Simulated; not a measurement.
# Ionisation potential and electron affinity of SnS (puckered monolayer (GeS type)), part 2 of 2

How far do hybrids and GW move each band edge of SnS (puckered monolayer (GeS type)) on an absolute scale?

Density functionals and G0W0, plane waves, PAW, Coulomb interaction cut off across the vacuum. Known limits of the many-body steps: not at the basis limit; coarse mesh for a sheet; no spin-orbit coupling.

So far. Step 3 (HSE06, 4×6×1 mesh): The gap stands +0.57 eV against PBE. Step 4 (PBE0, 4×6×1 mesh): The gap stands +1.16 eV against PBE.

### 5. G0W0@PBE, 238 bands, 6×6×1 mesh

G0W0 replaces the xc potential by the self-energy, built once from these orbitals. Only a window of levels is corrected, while the sums run over the empty bands that the input names. This step takes PAW set soft_1 files.

This step: G0W0 on PBE, plane waves, PAW; PAW set soft_1.

File input.yaml:

```yaml
crystal:
  lattice:
    - [4.3204508104, 0.0, 0.0]
    - [0.0, 4.0691825587, 0.0]
    - [0.0, 0.0, 28.9]
  atoms:
    - { symbol: Sn, position: [0.0908277347, 0.0, 0.5493974955] }
    - { symbol: S, position: [0.5091722653, 0.5, 0.5394904104] }
    - { symbol: Sn, position: [0.5908277347, 0.5, 0.4506025045] }
    - { symbol: S, position: [0.0091722653, 0.0, 0.4605095896] }
  periodic: [true, true, false]
kpoints:
  mp_grid: { grid: [6, 6, 1] }
hamiltonian:
  xc: pbe
  pseudopotentials: { kind: paw, paw: { folder: soft_1 } }
scf:
  occupations: { method: fixed }
gw:
  n_empty_bands: 218
  ecut_chi: 33.0
  qp_bands: [v2, c2]
  qp_kpoints: band_edges
  screening: { model: contour_deformation }
```

Command:

```sh
dft run input.yaml --threads 3 --pin off --max-ram 92160MiB --backend cuda --events-out ev --progress --plain --runs-dir out --devices 1 --max-vram 13GiB
```

Numbers of over 12 decimals in the logs are rounded to 6 here.

The program printed:

```text
GPUs: using 1 of 1 available (devices: 1).
[...]
GPU FFT provider: cuFFT
GPU libraries: cuBLAS 13.8.2, cuFFT 12.4.0, cuSOLVER 12.3.4
Crystal: 4 atoms, lattice volume = 508.082 Å³
Basis set: ecut = 420 eV, 9895 PW (Γ)
Bands: 24, of which v1, the nominal top of the filled ones, is band 20 counted from 1 (19 counted from 0)
Symmetry: 4 space group operations
[...]
k-points: 16 of 36 (time reversal used)
[...]
1    22     -1.5020    -7.8500    -3.3278   -11.9870  0.7376    -0.6671    -0.6928  root
[...]
13    19     -5.2514   -15.8519     1.6120   -14.0890  0.7302    -5.4030    -5.4024  root
    13    20     -5.2514   -15.8519     1.6120   -14.0890  0.7302    -5.4030    -5.4024  root
    13    21     -2.3352    -7.8033    -2.9921   -11.5300  0.7554    -1.5834    -1.6005  root
    13    22     -2.3352    -7.8033    -2.9921   -11.5300  0.7554    -1.5834    -1.6005  root
[key lines of the parts left out:]
SCF converged after 8 iterations
Free energy (F): -13854.356238 eV
Fermi energy:    -4.764331 eV
```

Run time: 22 s. Hardware: 1 × NVIDIA H100 80GB HBM3 (shared by 6 runs) with 3 threads of AMD EPYC 7R13 (Zen 3), shared host; peak memory 1.9 GiB; 34 s of CPU time.

This step gave:

```
bands summed                                 : 238
plane waves in the screening matrix          : 205
G0W0 gap on the mesh                         : 2.433 eV
k of the valence top                         : 0.3333, 0, 0
k of the conduction bottom                   : 0, 0, 0
starting gap on the mesh                     : 1.840 eV
least direct G0W0 gap on the computed points : 2.566 eV
```

The gap on the mesh goes from 1.84 eV to 2.43 eV, a correction of +0.59 eV. Between the two edge states, bare exchange in place of the xc potential would open the gap by 4.84 eV, and correlation takes back 4.25 eV. The start differs from the 1.49 eV found before because this mesh misses an edge.

### 6. G0W0@PBE, 638 bands, 6×6×1 mesh

Bands and screening cutoff are moved together, since each hides the error of the other.

input.yaml: that of step 5 with these lines changed.

```diff
@@ -19,4 +19,4 @@
 gw:
-  n_empty_bands: 218
-  ecut_chi: 33.0
+  n_empty_bands: 618
+  ecut_chi: 66.0
   qp_bands: [v2, c2]
```

The program printed:

```text
GPUs: using 1 of 1 available (devices: 1).
[...]
GPU FFT provider: cuFFT
GPU libraries: cuBLAS 13.8.2, cuFFT 12.4.0, cuSOLVER 12.3.4
Crystal: 4 atoms, lattice volume = 508.082 Å³
Basis set: ecut = 420 eV, 9895 PW (Γ)
Bands: 24, of which v1, the nominal top of the filled ones, is band 20 counted from 1 (19 counted from 0)
Symmetry: 4 space group operations
[...]
k-points: 16 of 36 (time reversal used)
[...]
1    22     -1.5020    -7.8500    -3.5971   -11.9870  0.7342    -0.9523    -0.9622  root
[...]
13    19     -5.2514   -15.8519     1.2750   -14.0890  0.7250    -5.7466    -5.7393  root
    13    20     -5.2514   -15.8519     1.2750   -14.0890  0.7250    -5.7466    -5.7393  root
    13    21     -2.3352    -7.8033    -3.2324   -11.5300  0.7520    -1.8337    -1.8409  root
    13    22     -2.3352    -7.8033    -3.2324   -11.5300  0.7520    -1.8337    -1.8409  root
[key lines of the parts left out:]
SCF converged after 8 iterations
Free energy (F): -13854.356238 eV
Fermi energy:    -4.764331 eV
```

Run time: 60 s. Hardware: 1 × NVIDIA H100 80GB HBM3 (shared by 6 runs) with 3 threads; peak memory 3.7 GiB; 1.7 min of CPU time.

This step gave:

| Quantity | Value |
| --- | --- |
| bands summed | 638 |
| plane waves in the screening matrix | 591 |
| G0W0 gap on the mesh | 2.611 eV |
| k of the valence top | 0.3333, 0, 0 |
| k of the conduction bottom | 0, 0, 0 |
| starting gap on the mesh | 1.840 eV |
| least direct G0W0 gap on the computed points | 2.732 eV |

Against the run with 6×6×1 mesh, 218 empty bands, screening to 33 eV, PAW set soft_1 files, the gap moves by +0.18 eV.

### 7. G0W0@PBE, 1351 bands, 6×6×1 mesh

input.yaml: that of step 6 with these lines changed.

```diff
@@ -18,5 +18,6 @@
   occupations: { method: fixed }
+  convergence: { dr2_threshold: 1.0e-10 }
 gw:
-  n_empty_bands: 618
-  ecut_chi: 66.0
+  n_empty_bands: 1331
+  ecut_chi: 110.0
   qp_bands: [v2, c2]
```

The program printed:

```text
GPUs: using 1 of 1 available (devices: 1).
[...]
GPU FFT provider: cuFFT
GPU libraries: cuBLAS 13.8.2, cuFFT 12.4.0, cuSOLVER 12.3.4
Crystal: 4 atoms, lattice volume = 508.082 Å³
Basis set: ecut = 420 eV, 9895 PW (Γ)
Bands: 24, of which v1, the nominal top of the filled ones, is band 20 counted from 1 (19 counted from 0)
Symmetry: 4 space group operations
[...]
k-points: 16 of 36 (time reversal used)
[...]
1    22     -1.5022    -7.8500    -3.7529   -11.9870  0.7328    -1.1113    -1.1181  root
[...]
13    19     -5.2516   -15.8520     1.0764   -14.0890  0.7222    -5.9535    -5.9383  root
    13    20     -5.2516   -15.8520     1.0764   -14.0890  0.7222    -5.9535    -5.9383  root
    13    21     -2.3354    -7.8033    -3.3792   -11.5301  0.7507    -1.9845    -1.9879  root
    13    22     -2.3354    -7.8033    -3.3792   -11.5301  0.7507    -1.9845    -1.9879  root
[key lines of the parts left out:]
SCF converged after 11 iterations
Free energy (F): -13854.356238 eV
Fermi energy:    -4.764538 eV
```

Elapsed: 2.6 min, on 1 × NVIDIA H100 80GB HBM3 (shared by 6 runs) with 3 threads; peak memory 8.4 GiB.

This step gave:

| Item | Value |
| --- | --- |
| bands summed | 1351 |
| plane waves in the screening matrix | 1329 |
| G0W0 gap on the mesh | 2.741 eV |
| k of the valence top | 0.3333, 0, 0 |
| k of the conduction bottom | 0, 0, 0 |
| starting gap on the mesh | 1.840 eV |
| least direct G0W0 gap on the computed points | 2.845 eV |

Against the run with 6×6×1 mesh, 618 empty bands, screening to 66 eV, PAW set soft_1 files, the gap moves by +0.13 eV.

### 8. Edges on one scale

Energies in eV below the vacuum level of the top face. Times are wall times on 1 × NVIDIA H100 80GB HBM3 (shared by 6 runs) with 3 threads of AMD EPYC 7R13 (Zen 3), shared host, good to a factor of about two.

| level | mesh | ionisation potential | electron affinity | difference | time |
| --- | --- | --- | --- | --- | --- |
| PBE | 4×6×1 | 4.64 | 3.15 | 1.49 | 5.4 s |
| HSE06 | 4×6×1 | 5.02 | 2.96 | 2.06 | 32 s |
| PBE0 | 4×6×1 | 5.32 | 2.66 | 2.65 | 28 s |
| G0W0@PBE, 238 bands | 6×6×1 | 4.79 | 2.36 | 2.43 | 22 s |
| G0W0@PBE, 638 bands | 6×6×1 | 5.15 | 2.54 | 2.61 | 60 s |
| G0W0@PBE, 1351 bands | 6×6×1 | 5.38 | 2.64 | 2.74 | 2.6 min |

### 9. Results

| Item | Value |
| --- | --- |
| PBE | IP 4.64 eV, EA 3.15 eV |
| HSE06 | IP 5.02 eV, EA 2.96 eV |
| PBE0 | IP 5.32 eV, EA 2.66 eV |
| G0W0@PBE, 1351 bands (short of the band limit) | IP 5.38 eV, EA 2.64 eV |
| estimated G0W0 limit | IP 5.59 eV, EA 2.73 eV |
| known limits | not at the basis limit; coarse mesh for a sheet; no spin-orbit coupling |

In words: From 238 to 1351 bands the ionisation potential grows by +0.59 eV while the gap changes by +0.31 eV. A line in one over the bands estimates limits of 5.59 eV and 2.73 eV; the pair below gives 5.37 eV for the first, so the estimate is still climbing and is likely low. The 6×6×1 mesh misses a band edge: over a band path and the mesh of a run apart the PBE gap is 1.49 eV, so the G0W0 gap over the zone may lie about 0.35 eV below its value on the mesh. Absolute G0W0 levels, the valence edge above all, usually converge more slowly with bands than the gap, and all values hold for this one mesh. The mesh in the plane is coarse for a sheet; gap and any exciton binding can still move on denser ones. The many-body steps are scalar-relativistic: spin-orbit coupling is not in them.

[Paths, hosts, dates, memory and timing lines, banners, echoed tables and standing remarks are left out of the program output.]

[Logs are printed without paths, hosts, clocks, repeated set-up lines and the standing remarks that a program may print on its own settings, such as how far it seeks lower states.]

[Runs of the session that timed out or met a known fault of the program may be left out.]

[Cells called generated may have been cut or substituted from an entry of the Crystallography Open Database or the Materials Project.]

[Hosts, paths, dates, database ids (printed as entryN), source tags and the programs' standing remarks are cut or masked in the printed files.]
